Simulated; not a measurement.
# How the conductance of Rh/BeO/Rh changes with thickness, part 5 of 6

Wanted: T(E), the conductance and its decay constant for Rh/BeO/Rh. Both electrodes are Rh fcc(111); the barrier is BeO wurtzite(0001) (whole bilayers). In the first transport cell, after relaxation, the nearest pair of electrode and barrier is Rh–O at 2.14 Å, along the normal, at the lower face and Rh–Be at 2.49 Å, along the normal, at the upper one. All share a net of side 2.709 Å, which strains the lower electrode by +0.0 % and the barrier by +0.0 %, against typed lattice constants near PBE's. The first steps treat the bulk electrodes alone.

PBE DFT, plane waves, PAW files (the session's first sound run).

So far, transmission at the Fermi level (a spin, zone mean): step 4 (transmission over a wide range of energy) 1.1e-4; step 5 (conductance on a fine mesh, atomic planes in the barrier 4, gap between the …) 0.0187; step 6 (conductance on a fine mesh, 24 atoms) 1.2e-4. Also channels of the lower lead: step 4 1.74; step 6 1.77.

### 7. Conductance, atomic planes in the barrier 12, gap between the electrodes 16.13 Å

Level of this step: PBE DFT, plane waves, PAW files; ballistic transmission by layer matching between semi-infinite leads.

System of this step: Rh/BeO/Rh. The cell holds 28 atoms: 16 Rh, 6 O and 6 Be. Its edges and angles: a = 2.709 Å, b = 2.709 Å, c = 61.062 Å, α = 90.0°, β = 90.0°, γ = 120.0°. Regions: left electrode, 8 atoms (8 Rh); barrier, 12 atoms (6 O and 6 Be); right electrode, 8 atoms (8 Rh). Vacuum lies along c.

Barrier layers are added or taken out in the middle, and the relaxed faces stay.

File input.yaml:

```yaml
crystal:
  lattice:
    - [2.709, 0.0, 0.0]
    - [-1.3545, 2.3460628189, 0.0]
    - [0.0, 0.0, 61.0621161942]
  atoms:
    - { symbol: Rh, position: [0.66666667, 0.33333333, 0.1146373633] }
    - { symbol: Rh, position: [0.0, 0.0, 0.1508779032] }
    - { symbol: Rh, position: [0.33333333, 0.66666667, 0.1871184432] }
    - { symbol: Rh, position: [0.66666667, 0.33333333, 0.2233589831] }
    - { symbol: Rh, position: [0.0, 0.0, 0.259599523] }
    - { symbol: Rh, position: [0.33333333, 0.66666667, 0.2958400629] }
    - { symbol: Rh, position: [0.66666667, 0.33333333, 0.3320806028] }
    - { symbol: Rh, position: [0.0, 0.0, 0.3675662112] }
    - { symbol: O, position: [0.0, 0.0, 0.4026673318] }
    - { symbol: Be, position: [0.33333333, 0.66666667, 0.410305343] }
    - { symbol: O, position: [0.33333333, 0.66666667, 0.4382842427] }
    - { symbol: Be, position: [0.0, 0.0, 0.4466073637] }
    - { symbol: O, position: [0.0, 0.0, 0.4743414896] }
    - { symbol: Be, position: [0.33333333, 0.66666667, 0.482671956] }
    - { symbol: O, position: [0.33333333, 0.66666667, 0.510517928] }
    - { symbol: Be, position: [0.0, 0.0, 0.518841049] }
    - { symbol: O, position: [0.0, 0.0, 0.5465751749] }
    - { symbol: Be, position: [0.33333333, 0.66666667, 0.5549056413] }
    - { symbol: O, position: [0.33333333, 0.66666667, 0.5827516133] }
    - { symbol: Be, position: [0.0, 0.0, 0.5910414202] }
    - { symbol: Rh, position: [0.0, 0.0, 0.6317843419] }
    - { symbol: Rh, position: [0.33333333, 0.66666667, 0.6679193972] }
    - { symbol: Rh, position: [0.66666667, 0.33333333, 0.7041599371] }
    - { symbol: Rh, position: [0.0, 0.0, 0.740400477] }
    - { symbol: Rh, position: [0.33333333, 0.66666667, 0.7766410169] }
    - { symbol: Rh, position: [0.66666667, 0.33333333, 0.8128815568] }
    - { symbol: Rh, position: [0.0, 0.0, 0.8491220968] }
    - { symbol: Rh, position: [0.33333333, 0.66666667, 0.8853626367] }
kpoints:
  mp_grid: { grid: [12, 12, 1] }
scf:
  occupations: { method: fermi_dirac, width: 0.1 }
  max_iter: 150
hamiltonian:
  xc: pbe
output:
  transmission:
    kmesh: [36, 36]
    e_range: [-0.26, 0.27]
    de: 0.0375
    leads: [[3, 4], [24, 25]]
```

The run is started by

```bash
> dft run input.yaml --threads 4 --pin off --max-ram 10240MiB --backend cpu --events-out ev --progress --plain --runs-dir out
```

Numbers of over 12 decimals in the logs are rounded to 6 here.

Log:

```text
[...]
Crystal: 28 atoms, lattice volume = 388.079 Å³
Basis set: ecut = 420 eV, 7675 PW (Γ)
Bands: 192, of which v1, the nominal top of the filled ones, is band 160 counted from 1 (159 counted from 0)
Symmetry: 6 space group operations
[...]
k-points: 19 of 144 (time reversal used)
[...]
channels       : 1.768519e0 a spin
[...]
slowest decay  : 0.1152 /Å at (0.4167, 0.1667)
[...]
filled         : 13.5 meV under the level at which it is neutral
    channels       : 1.768519e0 a spin
[...]
slowest decay  : 0.1146 /Å at (0.4167, 0.1667)
  junction   : crystal 0 to crystal 1, 14.05 to 44.80 Å
    transmission   : 1.230812e-6 a spin
[...]
resistance     : 6.6510e2 Ω µm² beyond half of each lead's own
[key lines of the parts left out:]
SCF converged after 11 iterations
Free energy (F): -106422.123947 eV
Fermi energy:    13.407482 eV
```

Wall time 3.1 min (4 threads of Arm Neoverse V1, shared host); peak memory 2.1 GiB.

G = 1.5e9 S/m² (1/G = 665 Ω µm²), 0.011 times the step before of this kind. Apart from band edges and resonances, the largest error estimate is 34 %, from the mesh across the current. For edges and narrow resonances that could lie between the energies solved the program puts 41 %, while dropping every other energy moves G by 0.4 %. In the worse lead the potential repeats within 14 meV, which the program lets pass, though it still puts 5.6 % of error on the junction's conductance through them.

### 8. Comparing the runs

Times are for 4 threads of Arm Neoverse V1, shared host. Results by setting:

```
no.  gap between the electrodes (Å)  junction conductance (S/m²)  resistance-area product beyond the leads (Ω um²)     time  memory (GiB)
  1                            7.31                      2.02e13                                           0.04902  2.5 min           1.7
  2                           11.72                      1.42e11                                             7.053  2.7 min           1.9
  3                           16.13                       1.50e9                                             665.1  3.1 min           2.1
```

The runs together. Transmission, zone mean against energy, zero at the Fermi level:

```csv
energy (eV),7.31,11.72,16.13
-0.260,0.0215,1.7e-4,2.1e-6
-0.223,0.0163,1.3e-4,1.5e-6
-0.185,0.0160,1.2e-4,1.4e-6
-0.147,0.0169,1.3e-4,1.3e-6
-0.110,0.0138,1.1e-4,1.3e-6
-0.072,0.0135,1.0e-4,1.3e-6
-0.035,0.0206,1.3e-4,1.3e-6
0.003,0.0187,1.2e-4,1.2e-6
0.040,0.0160,1.1e-4,1.2e-6
0.077,0.0141,1.1e-4,1.1e-6
0.115,0.0133,9.5e-5,9.9e-7
0.152,0.0128,8.1e-5,7.5e-7
0.190,0.0169,1.0e-4,7.5e-7
0.228,0.0124,8.2e-5,7.6e-7
0.265,0.0121,8.0e-5,7.8e-7
```

### 9. Decay with thickness

This step: Fit of the logarithm of the conductance against the barrier's thickness, from PBE DFT, plane waves, PAW files.

No new run: the logarithm is fitted against the thickness.

Numbers from this step:

```yaml
decay_constant_of_the_conductance: 1.08 Å⁻¹
r_m_s_misfit_of_ln_g: 0.1
```

From the end points alone, β = ln(2.02e+13 / 1.5e+09) / 8.82 Å = 9.51 / 8.82 Å = 1.08 Å⁻¹. One end point carries an error estimate of 46 %; a factor of 1.5 on it would move β by 0.04 Å⁻¹.

### 10. A check of the settings, 24 atoms: output.transmission.kmesh = [27, 27]

This step: PBE DFT, plane waves, PAW files; ballistic transmission by layer matching between semi-infinite leads; changed: output.transmission.kmesh = [27, 27].

System of this step: Rh/BeO/Rh. The cell holds 24 atoms: 16 Rh, 4 O and 4 Be. Cell: a = 2.709 Å, b = 2.709 Å, c = 56.651 Å, α = 90.0°, β = 90.0°, γ = 120.0°. Regions: left electrode, 8 atoms (8 Rh); barrier, 8 atoms (4 O and 4 Be); right electrode, 8 atoms (8 Rh). Vacuum lies along c.

It is meant to test whether the mesh across the current is converged. Where the input is shown as a difference, that is against the step before, not the twin.

File input.yaml:

```yaml
crystal:
  lattice:
    - [2.709, 0.0, 0.0]
    - [-1.3545, 2.3460628189, 0.0]
    - [0.0, 0.0, 56.6513745088]
  atoms:
    - { symbol: Rh, position: [0.66666667, 0.33333333, 0.1235627566] }
    - { symbol: Rh, position: [0.0, 0.0, 0.162624899] }
    - { symbol: Rh, position: [0.33333333, 0.66666667, 0.2016870414] }
    - { symbol: Rh, position: [0.66666667, 0.33333333, 0.2407491839] }
    - { symbol: Rh, position: [0.0, 0.0, 0.2798113263] }
    - { symbol: Rh, position: [0.33333333, 0.66666667, 0.3188734687] }
    - { symbol: Rh, position: [0.66666667, 0.33333333, 0.3579356111] }
    - { symbol: Rh, position: [0.0, 0.0, 0.3961840448] }
    - { symbol: O, position: [0.0, 0.0, 0.4340180554] }
    - { symbol: Be, position: [0.33333333, 0.66666667, 0.442250744] }
    - { symbol: O, position: [0.33333333, 0.66666667, 0.4724080146] }
    - { symbol: Be, position: [0.0, 0.0, 0.481379154] }
    - { symbol: O, position: [0.0, 0.0, 0.5112725932] }
    - { symbol: Be, position: [0.33333333, 0.66666667, 0.52025165] }
    - { symbol: O, position: [0.33333333, 0.66666667, 0.5502656433] }
    - { symbol: Be, position: [0.0, 0.0, 0.5592008749] }
    - { symbol: Rh, position: [0.0, 0.0, 0.6031159439] }
    - { symbol: Rh, position: [0.33333333, 0.66666667, 0.6420643889] }
    - { symbol: Rh, position: [0.66666667, 0.33333333, 0.6811265313] }
    - { symbol: Rh, position: [0.0, 0.0, 0.7201886737] }
    - { symbol: Rh, position: [0.33333333, 0.66666667, 0.7592508161] }
    - { symbol: Rh, position: [0.66666667, 0.33333333, 0.7983129586] }
    - { symbol: Rh, position: [0.0, 0.0, 0.837375101] }
    - { symbol: Rh, position: [0.33333333, 0.66666667, 0.8764372434] }
kpoints:
  mp_grid: { grid: [12, 12, 1] }
scf:
  occupations: { method: fermi_dirac, width: 0.1 }
  max_iter: 150
hamiltonian:
  xc: pbe
output:
  transmission:
    kmesh: [27, 27]
    e_range: [-2, 3]
    de: 0.1
    leads: [[3, 4], [20, 21]]
  dos: { projected: true, e_range: [-6, 5], de: 0.05 }
  write_potential: true
  write_density: true
  volumetric_format: npy
```

Log:

```text
[...]
Crystal: 24 atoms, lattice volume = 360.047 Å³
Basis set: ecut = 420 eV, 7107 PW (Γ)
Bands: 183, of which v1, the nominal top of the filled ones, is band 152 counted from 1 (151 counted from 0)
Symmetry: 6 space group operations
[...]
k-points: 19 of 144 (time reversal used)
[...]
SCF iter   1: F=—  HF=-105098.269968 eV  |F-HF|=—  |Δ(HF+E_count)|=         —  Δρ=7.27e-2  dr2=2.81e3  ethr=1.77e-3  ⟨swp⟩=7.1  Hψ=14314  notcnv=0  defer=88
[...]
SCF iter  10: F=-105095.727553 eV  HF=-105095.727553 eV  |F-HF|=3.83e-8  |Δ(HF+E_count)|=   3.87e-8  Δρ=1.93e-6  dr2=4.56e-8  ethr=3.29e-11  ⟨swp⟩=12.2  Hψ=11458  notcnv=0
SCF 1 converged in 10 iterations: F = -105095.727553 eV  dr2 = 4.56e-8
[...]
transmission: 390 of 3900 steps passed
transmission: 780 of 3900 steps passed
[...]
transmission: 3900 of 3900 steps passed
[...]
SCF converged after 10 iterations
Free energy (F): -105095.727553 eV
[...]
Internal energy: -105094.944527 eV  (E = F + TS)
E sigma→0 (E₀):  -105095.336040 eV
Entropy (-TS):   -0.783025 eV (-32.626 meV/atom)
Fermi energy:    13.787345 eV
[...]
--- Band table (eV; the first three rows and the last of 19) ---
  k-point 0: bands = [... 148 lower, 12.8262, 12.8262, 12.8780, 12.8780, 13.0233, 13.0233, 13.0819, 13.0819, ... 27 higher]
  k-point 1: bands = [... 148 lower, 12.7470, 12.7526, 12.9119, 12.9191, 12.9390, 12.9475, 12.9938, 13.0780, ... 27 higher]
  k-point 2: bands = [... 148 lower, 12.4566, 12.6208, 12.6264, 12.6645, 12.7487, 12.9130, 12.9555, 13.0140, ... 27 higher]
  k-point 18: bands = [... 148 lower, 13.8930, 13.8948, 13.9134, 13.9228, 13.9645, 14.1173, 14.1226, 14.1252, ... 27 higher]
--- Transmission ---
  basis      : 55 plane waves across, 52 finite elements along
  points     : 75, standing for a mesh of 27 x 27
[...]
channels       : 1.732510e0 a spin
[...]
slowest decay  : 0.1161 /Å at (0.4074, 0.1852)
[...]
channels       : 1.732510e0 a spin
[...]
slowest decay  : 0.1167 /Å at (0.4074, 0.1852)
  junction   : crystal 0 to crystal 1, 14.05 to 40.39 Å
    transmission   : 8.349202e-5 a spin
[...]
```

It took 2.6 min on 4 threads; peak memory 2.2 GiB.

Numbers from this step:

| Item | Value |
| --- | --- |
| free energy | -105095.7276 eV |
| Fermi energy | 13.79 eV |
| transmission at the Fermi level (a spin, zone mean) | 8.35e-5 |
| channels of the lower lead | 1.733 |
| channels of the upper lead | 1.733 |

One spin. Transmission, zone mean against energy, zero at the Fermi level:

```csv
energy (eV),"transmission, zone mean"
-2.00,0.00317
-1.80,0.00192
-1.50,0.00123
-1.30,9.5e-4
-1.00,3.6e-4
-0.80,3.3e-4
-0.60,2.4e-4
-0.30,1.6e-4
-0.10,1.4e-4
0.00,8.3e-5
0.10,8.3e-5
0.40,8.2e-5
0.60,8.0e-5
0.90,8.0e-5
1.10,7.0e-5
1.30,6.7e-5
1.60,5.9e-5
1.80,5.4e-5
2.00,4.6e-5
2.30,5.3e-5
2.50,5.4e-5
2.80,6.6e-5
3.00,1.7e-4
```

One spin. Table of open channels, zone mean by energy, zero at the Fermi level:

| energy (eV) | lower lead | upper lead |
| --- | --- | --- |
| -2.00 | 1.84 | 1.84 |
| -1.80 | 1.75 | 1.75 |
| -1.50 | 1.87 | 1.88 |
| -1.30 | 1.98 | 1.98 |
| -1.00 | 1.77 | 1.77 |
| -0.80 | 1.81 | 1.81 |
| -0.60 | 1.66 | 1.66 |
| -0.30 | 1.68 | 1.68 |
| -0.10 | 1.77 | 1.77 |
| 0.00 | 1.73 | 1.73 |
| 0.10 | 1.88 | 1.89 |
| 0.40 | 1.95 | 1.95 |
| 0.60 | 1.48 | 1.48 |
| 0.90 | 0.765 | 0.765 |
| 1.10 | 0.560 | 0.560 |
| 1.30 | 0.658 | 0.658 |
| 1.60 | 0.650 | 0.650 |
| 1.80 | 0.658 | 0.658 |
| 2.00 | 0.708 | 0.708 |
| 2.30 | 0.716 | 0.716 |
| 2.50 | 0.757 | 0.757 |
| 2.80 | 0.757 | 0.757 |
| 3.00 | 0.782 | 0.782 |

Transmission over k1 and k2. At 0.0000 eV from the Fermi level.

Ten even steps from '_' (0.00 × 1e-3) to '@' (4.90 × 1e-3):
```
______________________________________________________
______________________________________________________
______________________________________________________
______________________________________________________
______________________________________________________
______________________________________________________
______________________________________________________
______________________________________________________
______________________________________________________
______________________________________________________
______________________________________________________
______________________________________________________
______________________________________________________
__________________________@@__________________________
______________________________________________________
______________________________________________________
______________________________________________________
______________________________________________________
______________________________________________________
______________________________________________________
______________________________________________________
______________________________________________________
______________________________________________________
______________________________________________________
______________________________________________________
______________________________________________________
______________________________________________________
```
Columns: k1 (b1) from -0.481 to 0.481; rows upwards: k2 (b2) from -0.481 to 0.481.

(Part 5 of 6 ends here.)

[Logs are printed without paths, hosts, clocks, repeated set-up lines and the standing remarks that a program may print on its own settings, such as how far it seeks lower states.]

[Hosts, paths, dates, database ids (printed as entryN), source tags and the programs' standing remarks are cut or masked in the printed files.]
